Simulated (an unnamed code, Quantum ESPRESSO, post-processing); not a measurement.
# Ballistic transmission: 3 layers of LiF(001) between Al(100) leads, part 4 of 4

Wanted: the transmission near the Fermi level and the conductance of this junction: 3 layers of LiF(001) between Al(100) leads.

Quantum ESPRESSO 7.5; plane-wave DFT, LDA, GBRV ultrasoft pseudopotentials; cross-check by the unnamed code with PAW datasets.

So far. Step 2 (Self-consistent run): The run needed 37 iterations to bring the estimated error under 1e-07 Ry; the largest force on any atom, held or free, is 0.68 eV/Å. Step 3 (Transmission with pwcond.x): At no point does T exceed the number of channels.

**5. The same in the unnamed code**

A second code with its own PAW datasets, on the same atoms.

Level of this step: plane-wave DFT, LDA, unnamed-code PAW (unnamed code).

input.yaml

```yaml
crystal:
  lattice:
    - [2.856711396, 0.0, 0.0]
    - [0.0, 2.856711396, 0.0]
    - [0.0, 0.0, 32.84]
  atoms:
    - { symbol: Al, position: [0.0, 0.0, 0.0] }
    - { symbol: Al, position: [0.5, 0.5, 0.0615103532] }
    - { symbol: Al, position: [0.0, 0.0, 0.1230207065] }
    - { symbol: Al, position: [0.5, 0.5, 0.1845310597] }
    - { symbol: Al, position: [0.0, 0.0, 0.2460414129] }
    - { symbol: Al, position: [0.5, 0.5, 0.3075517661] }
    - { symbol: F, position: [0.5, 0.5, 0.3775883069] }
    - { symbol: Li, position: [0.0, 0.0, 0.3775883069] }
    - { symbol: F, position: [0.0, 0.0, 0.4384896468] }
    - { symbol: Li, position: [0.5, 0.5, 0.4384896468] }
    - { symbol: F, position: [0.5, 0.5, 0.4993909866] }
    - { symbol: Li, position: [0.0, 0.0, 0.4993909866] }
    - { symbol: Al, position: [0.5, 0.5, 0.5694275274] }
    - { symbol: Al, position: [0.0, 0.0, 0.6309378806] }
    - { symbol: Al, position: [0.5, 0.5, 0.6924482339] }
    - { symbol: Al, position: [0.0, 0.0, 0.7539585871] }
    - { symbol: Al, position: [0.5, 0.5, 0.8154689403] }
    - { symbol: Al, position: [0.0, 0.0, 0.8769792935] }
    - { symbol: Al, position: [0.5, 0.5, 0.9384896468] }
kpoints:
  mp_grid: { grid: [8, 8, 1] }
hamiltonian:
  xc: lda
scf:
  occupations: { method: fermi_dirac, width: 0.1 }
  convergence: { dr2_threshold: 1.0e-08 }
output:
  transmission: { leads: [[0, 2]], e_range: [-0.4, 0.4], de: 0.4, kmesh: [8, 8] }
  write_potential: true
  write_density: true
  volumetric_format: npy
  elf: true
```

Run with:

```
$ dft run input.yaml --threads 2 --pin off --max-ram 4096MiB --backend cpu --events-out ev --progress --plain --runs-dir out
```

Numbers of over 12 decimals in the logs are rounded to 6 here.

Output:

```text
Engine: dft, aarch64-unknown-linux-gnu
Pseudopotentials: kind: paw
Pseudopotential: Al, paw, valence charge 3, recommended cutoff 420 eV (normal), Al.paw
Pseudopotential: F, paw, valence charge 7, recommended cutoff 420 eV (normal), F.paw
Pseudopotential: Li, paw, valence charge 3, recommended cutoff 420 eV (normal), Li.paw
Functional definition: SPW92
  exchange = slater_x
  correlation = pw_c
Crystal: 19 atoms, lattice volume = 268.001 Å³
Basis set: ecut = 420 eV, 5249 PW (Γ)
Bands: 54, of which v1, the nominal top of the filled ones, is band 35 counted from 1 (34 counted from 0)
Symmetry: 16 space group operations
Space group: P4/mmm (ITA 123), of the structure as read, at distance tolerance 6.4e-5 Å
k-points: 15 of 64
Non-local potential: Al, projectors of the file, l = 0: 2, l = 1: 2, l = 2: 1
Non-local potential: F, projectors of the file, l = 0: 2, l = 1: 2, l = 2: 1
Non-local potential: Li, projectors of the file, l = 0: 3, l = 1: 2, l = 2: 1
PAW form: soft (Blöchl's): semilocal exchange-correlation on the pseudo side does not see the compensation charge
PAW frozen core: Al, regenerated for the run's functional, and the local potential with it (the file was generated under x = pbe(κ = 0.804, μ = 0.219515), c = pbe(β = 0.066725))
PAW frozen core: F, regenerated for the run's functional, and the local potential with it (the file was generated under x = pbe(κ = 0.804, μ = 0.219515), c = pbe(β = 0.066725))
PAW one-centre angular grid: Al, 110 points (default); XC on 64 Gauss nodes
PAW one-centre angular grid: F, 110 points (default); XC on 64 Gauss nodes
PAW one-centre angular grid: Li, 110 points (default); XC on 64 Gauss nodes
Initial density: superposition of atomic densities (neutral atoms: chi_scale 0, normalization atom), corrected by the library's trained network
Initial wavefunctions: pseudopotential atomic-orbital guess
Functional: x = slater, c = lda
SCF iter   1: F=—  HF=-9661.856193 eV  |F-HF|=—  |Δ(HF+E_count)|=         —  Δρ=9.68e-3  dr2=6.65e-1  ethr=1.77e-3  ⟨swp⟩=7.9  Hψ=4014  notcnv=0  defer=16
preconditioner: auto → Kerker (q_TF=auto, 2.176 Å⁻¹)  [metal: Δε(μ)=0.032 eV  Ē_g=8.597 eV  σ=0.100 eV  W_gap=0.08  n_scr=22 (ndim 8)  ℏωp=17.1 eV  f_vac=0.000  D(μ)=5.04/eV (n_scr^D=18)]
SCF iter   2: F=—  HF=-9661.790269 eV  |F-HF|=—  |Δ(HF+E_count)|=   6.59e-2  Δρ=3.11e-3  dr2=2.28e-1  ethr=9.64e-4  ⟨swp⟩=2.0  Hψ=1347  notcnv=0  defer=31
SCF iter   3: F=—  HF=-9661.781668 eV  |F-HF|=—  |Δ(HF+E_count)|=   8.60e-3  Δρ=1.38e-3  dr2=4.53e-2  ethr=3.30e-4  ⟨swp⟩=1.0  Hψ=725  notcnv=0  defer=31
SCF iter   4: F=—  HF=-9661.779699 eV  |F-HF|=—  |Δ(HF+E_count)|=   1.97e-3  Δρ=3.67e-4  dr2=8.80e-3  ethr=6.57e-5  ⟨swp⟩=1.0  Hψ=725  notcnv=0  defer=31
SCF iter   5: F=—  HF=-9661.779249 eV  |F-HF|=—  |Δ(HF+E_count)|=   4.50e-4  Δρ=2.63e-4  dr2=5.69e-3  ethr=1.27e-5  ⟨swp⟩=1.0  Hψ=725  notcnv=0  defer=31
SCF iter   6: F=—  HF=-9661.778976 eV  |F-HF|=—  |Δ(HF+E_count)|=   2.73e-4  Δρ=3.42e-4  dr2=4.25e-3  ethr=8.25e-6  ⟨swp⟩=1.0  Hψ=725  notcnv=0  defer=31
SCF iter   7: F=—  HF=-9661.778422 eV  |F-HF|=—  |Δ(HF+E_count)|=   5.54e-4  Δρ=1.60e-4  dr2=3.54e-4  ethr=6.15e-6  ⟨swp⟩=1.5  Hψ=742  notcnv=0  defer=31
SCF iter   8: F=—  HF=-9661.778356 eV  |F-HF|=—  |Δ(HF+E_count)|=   6.63e-5  Δρ=2.91e-5  dr2=1.86e-5  ethr=5.13e-7  ⟨swp⟩=1.9  Hψ=876  notcnv=0  defer=32
SCF iter   9: F=—  HF=-9661.778358 eV  |F-HF|=—  |Δ(HF+E_count)|=   2.61e-6  Δρ=8.12e-6  dr2=1.39e-6  ethr=2.70e-8  ⟨swp⟩=2.1  Hψ=1028  notcnv=0  defer=32
SCF iter  10: F=—  HF=-9661.778281 eV  |F-HF|=—  |Δ(HF+E_count)|=   7.71e-5  Δρ=3.18e-6  dr2=1.45e-7  ethr=2.01e-9  ⟨swp⟩=1.2  Hψ=799  notcnv=0  defer=34
SCF iter  11: F=—  HF=-9661.778281 eV  |F-HF|=—  |Δ(HF+E_count)|=   6.54e-8  Δρ=1.00e-6  dr2=1.03e-8  ethr=2.10e-10  ⟨swp⟩=2.0  Hψ=1014  notcnv=0  defer=34
SCF iter  12: F=-9661.778281 eV  HF=-9661.778281 eV  |F-HF|=4.84e-10  |Δ(HF+E_count)|=   3.27e-9  Δρ=2.57e-7  dr2=6.26e-10  ethr=1.45e-11  ⟨swp⟩=9.3  Hψ=2630  notcnv=0
SCF 1 converged in 12 iterations: F = -9661.778281 eV  dr2 = 6.26e-10
  greatest PAW one-centre occupation: 1.000 electrons in one spin orbital (limit 2), on the Li atom at site 9 (counted from 0), in its partial waves of l = 0
transmission: 62 of 615 steps passed
transmission: 123 of 615 steps passed
[...]
transmission: 615 of 615 steps passed
SCF converged after 12 iterations
Free energy (F): -9661.778281 eV
Harris-Foulkes:  -9661.778281 eV  (|F-HF|=4.84e-10)
Internal energy: -9661.604230 eV  (E = F + TS)
E sigma→0 (E₀):  -9661.691256 eV
Entropy (-TS):   -0.174052 eV (-9.161 meV/atom)
Fermi energy:    7.369913 eV
--- Per-component energies (eV) ---
  E_band       = -218.894616
  E_kinetic    = 981.069000
  E_local      = -19228.832655  (includes V_loc(G=0)·N_el)
  E_nonlocal   = 271.409953
  E_hartree    = 9386.266233
  E_xc         = -778.955709
  E_vxc        = -727.610393  (∫ρ·V_xc dr)
  E_paw        = -6380.373336  (= ΣΔE_a)
  E_vpaw       = -287.467104  (= ΣTr[D̂ρ^β])
  E_aug_tail   = 0.006369  (compensation charges beyond the density's cutoff)
  E_ewald      = 6086.741846
  E_core_change = 1.064070  (= ΣΔE_core)
  E_smearing   = -0.174052  (= −TS)
  E_closure    = -0.000000  (closes the sum)
  Σ components = -9661.778281   (vs F -9661.778281, Δ=0.00e0)
--- Band table (eV; the first three rows and the last of 15) ---
  k-point 0: bands = [... 31 lower, 9.4393, 10.8669, 11.0916, 12.6341, 12.7082, 12.8621, 12.9815, 12.9815, ... 15 higher]
  k-point 1: bands = [... 31 lower, 9.5043, 9.6239, 9.6609, 9.9619, 10.1692, 10.5554, 11.0535, 11.1324, ... 15 higher]
  k-point 2: bands = [... 31 lower, 6.5535, 6.8805, 7.2731, 7.7747, 7.9238, 8.3690, 9.0481, 9.1938, ... 15 higher]
  k-point 14: bands = [... 31 lower, 6.2184, 6.2427, 6.5445, 6.5975, 6.7144, 6.7144, 6.9241, 7.0222, ... 15 higher]
--- Transmission ---
  basis      : 69 plane waves across, 41 finite elements along
  points     : 15, standing for a mesh of 8 x 8
  energies   : 3 from -0.400000 to 0.400000 eV about the Fermi level, 0.400000 eV apart; the leads are filled to 0.000000 eV, and channels, transmission and decay are at 0.000000 eV
  crystal 0  : Al2, at the sites [0, 2], period 4.0400 Å, over 26.26 Å; its Hamiltonian steps by up to 23.3 meV
    offset         : up to 0.0000 Å between an atom of the period and one for which it stands
    channels       : 1.703125e0 a spin
    conductance    : none, the energies end too early or step too widely for 300 K: set another output.transmission.e_range or a lower de, or, where they end at an eighth of basis.ecutwfc, a higher one
  junction   : crystal 0 to crystal 0, -1.71 to 27.09 Å
    transmission   : 1.675407e-4 a spin
    conductance    : none, the energies end too early or step too widely for 300 K: set another output.transmission.e_range or a lower de, or, where they end at an eighth of basis.ecutwfc, a higher one
```

Wall time 47 s (2 threads of Arm Neoverse N1, shared host); peak memory 0.56 GiB; 69 s of CPU time.

This step gave:

* free energy: -9661.7783 eV
* energy at zero smearing: -9661.6913 eV
* smearing term TS: 0.1741 eV
* Fermi energy: 7.370 eV
* symmetry operations: 16
* transmission at the Fermi level, one spin: 1.68e-4
* step of the lead's Hamiltonian over a period: 23.3 meV

Per spin; mean over the k mesh across the current. Table of transmission, zone mean by energy, zero at the Fermi level:

| energy (eV) | transmission, zone mean |
| --- | --- |
| -0.400 | 1.7e-4 |
| 0.000 | 1.7e-4 |
| 0.400 | 2.1e-4 |

Per spin; mean over the k mesh across the current. Table of open channels, zone mean by energy, zero at the Fermi level:

| energy (eV) | open channels, zone mean |
| --- | --- |
| -0.400 | 1.70 |
| 0.000 | 1.70 |
| 0.400 | 1.86 |

Valence density in the ca plane at fractional y = 0.500, with atoms of Al and F and Li within 0.2 Å of it. It is the smooth field of the valence electrons, not physical close to the nuclei.

Ten steps, logarithmic in the rise over the least value, from '0' (0 e/Å³) to '9' (11 e/Å³), each cell a mean:
```
11111111111111122110011100000000111001122111
11111111111111111111234310000001343211111111
11110111111111111111468631255213686311101111
11110011111111100012589841488425898521000111
11110011111111100112489741377314797421100111
11111111111111111111356520022002565211111111
11111111111111122110122200000001222101122111
11111111111111111110000000000000000001111111
```
Columns run along c (16.0 Å, from fractional 0.13 to 0.62 of the cell), rows up along a (2.9 Å). Atoms in or near the plane, at fractional coordinates: Al at (0.18, 0.50), Al at (0.31, 0.50), F at (0.38, 0.50), Li at (0.44, 0.50), F at (0.50, 0.50), Al at (0.57, 0.50).

ELF in the ca plane at fractional y = 0.500, with atoms of Al and F and Li within 0.2 Å of it. It is the smooth field of the valence electrons, not physical close to the nuclei.

Ten even steps from '0' (0.15 × 1e-1) to '9' (9.76 × 1e-1), each cell a mean:
```
55555566666555655667762011100000000121014787
54445664456544455655651256641000002576313665
43234531025432345411232477872046105777622311
42223510104422234212022575683189506756732112
43224520014432235301132577773078306877732211
54334552246543445533441367761001004777513533
55555666666555555667762124420000001344114777
55665556665556665567762000000000000000014777
```
Columns run along c (16.0 Å, from fractional 0.10 to 0.59 of the cell), rows up along a (2.9 Å). Atoms in or near the plane, at fractional coordinates: Al at (0.18, 0.50), Al at (0.31, 0.50), F at (0.38, 0.50), Li at (0.44, 0.50), F at (0.50, 0.50), Al at (0.57, 0.50).

The unnamed code finds T = 1.7e-4 against pwcond's 1.6e-4.

**6. All levels side by side**

All levels:

| step | T at the Fermi level (per spin) | conductance (G0) | r.m.s. T(E) from the first | CPU time of the step (s) | peak memory (GiB) |
| --- | --- | --- | --- | --- | --- |
| unnamed code | 1.68e-4 | - | 0 | 68.85 | 0.559 |
| pwcond | 1.64e-4 | 1.64e-4 | 4.10e-6 | - | - |
| pwcond, changed setting | 1.67e-4 | 1.67e-4 | 5.42e-6 | - | - |

Per spin; mean over the k mesh across the current. The transmission, zone mean by energy, zero at the Fermi level:

| energy (eV) | unnamed code | pwcond | pwcond, changed setting |
| --- | --- | --- | --- |
| -0.400 | 1.7e-4 | 1.7e-4 | 1.8e-4 |
| 0.000 | 1.7e-4 | 1.6e-4 | 1.7e-4 |
| 0.400 | 2.1e-4 | 2.1e-4 | 2.1e-4 |

**7. By hand**

The Landauer sum over the mesh, Σ w T = 0.0625 × 0.00087 + 0.0312 × 0.00172 + 0.1250 × 0.00011 + … = 1.64e-4.

G = 0.000164 × 77.48 µS = 0.0127 µS a cell. Times the area of 8.161 Å², the resistance-area product is A/G = 6418 fΩ m², the leads' contact resistance included.

Free electrons at 3 an atom (4 atoms in 65.9 Å³) have k_F = 1.753 1/Å and offer A k_F²/4π = 2.00 channels per spin; the lead has 1.70 on this mesh.

**8. Summary of results**

- conductance from T at the Fermi level, a cell (G₀ = 2e²/h): 1.6e-4 G₀
- conductance per area: 0.156 S/μm²
- lead channels per spin: 1.70
- the same conductance by the unnamed code: 1.7e-4 G₀

**Reading.** The junction conducts 1.6e-4 G₀ a cell at the Fermi level (LDA, GBRV ultrasoft). At the Fermi level the junction passes 0.0096 % of what the leads offer, the tunnelling regime. At the Fermi level pwcond and the unnamed code differ by 2.0 %, a close match. Points with over 2.5 times the mean carry 66 % of T, so the mean leans on few points, and the mesh was not tested. Over -0.4 to 0.4 eV, T lies between 1.6e-4 and 2.1e-4 per spin. The geometry is as built, not relaxed, and the leads are short. A semilocal barrier gap is too small, so real barriers mostly pass less.

[Logs are printed without paths, hosts, clocks, repeated set-up lines and the standing remarks that a program may print on its own settings, such as how far it seeks lower states.]

[Hosts, paths, dates, database ids (printed as entryN), source tags and the programs' standing remarks are cut or masked in the printed files.]

[Maps of the electrostatic potential energy from the unnamed code leave out the sawtooth potential of an applied field or a dipole correction, so their vacuum need not be flat; planar profiles and work functions include it.]
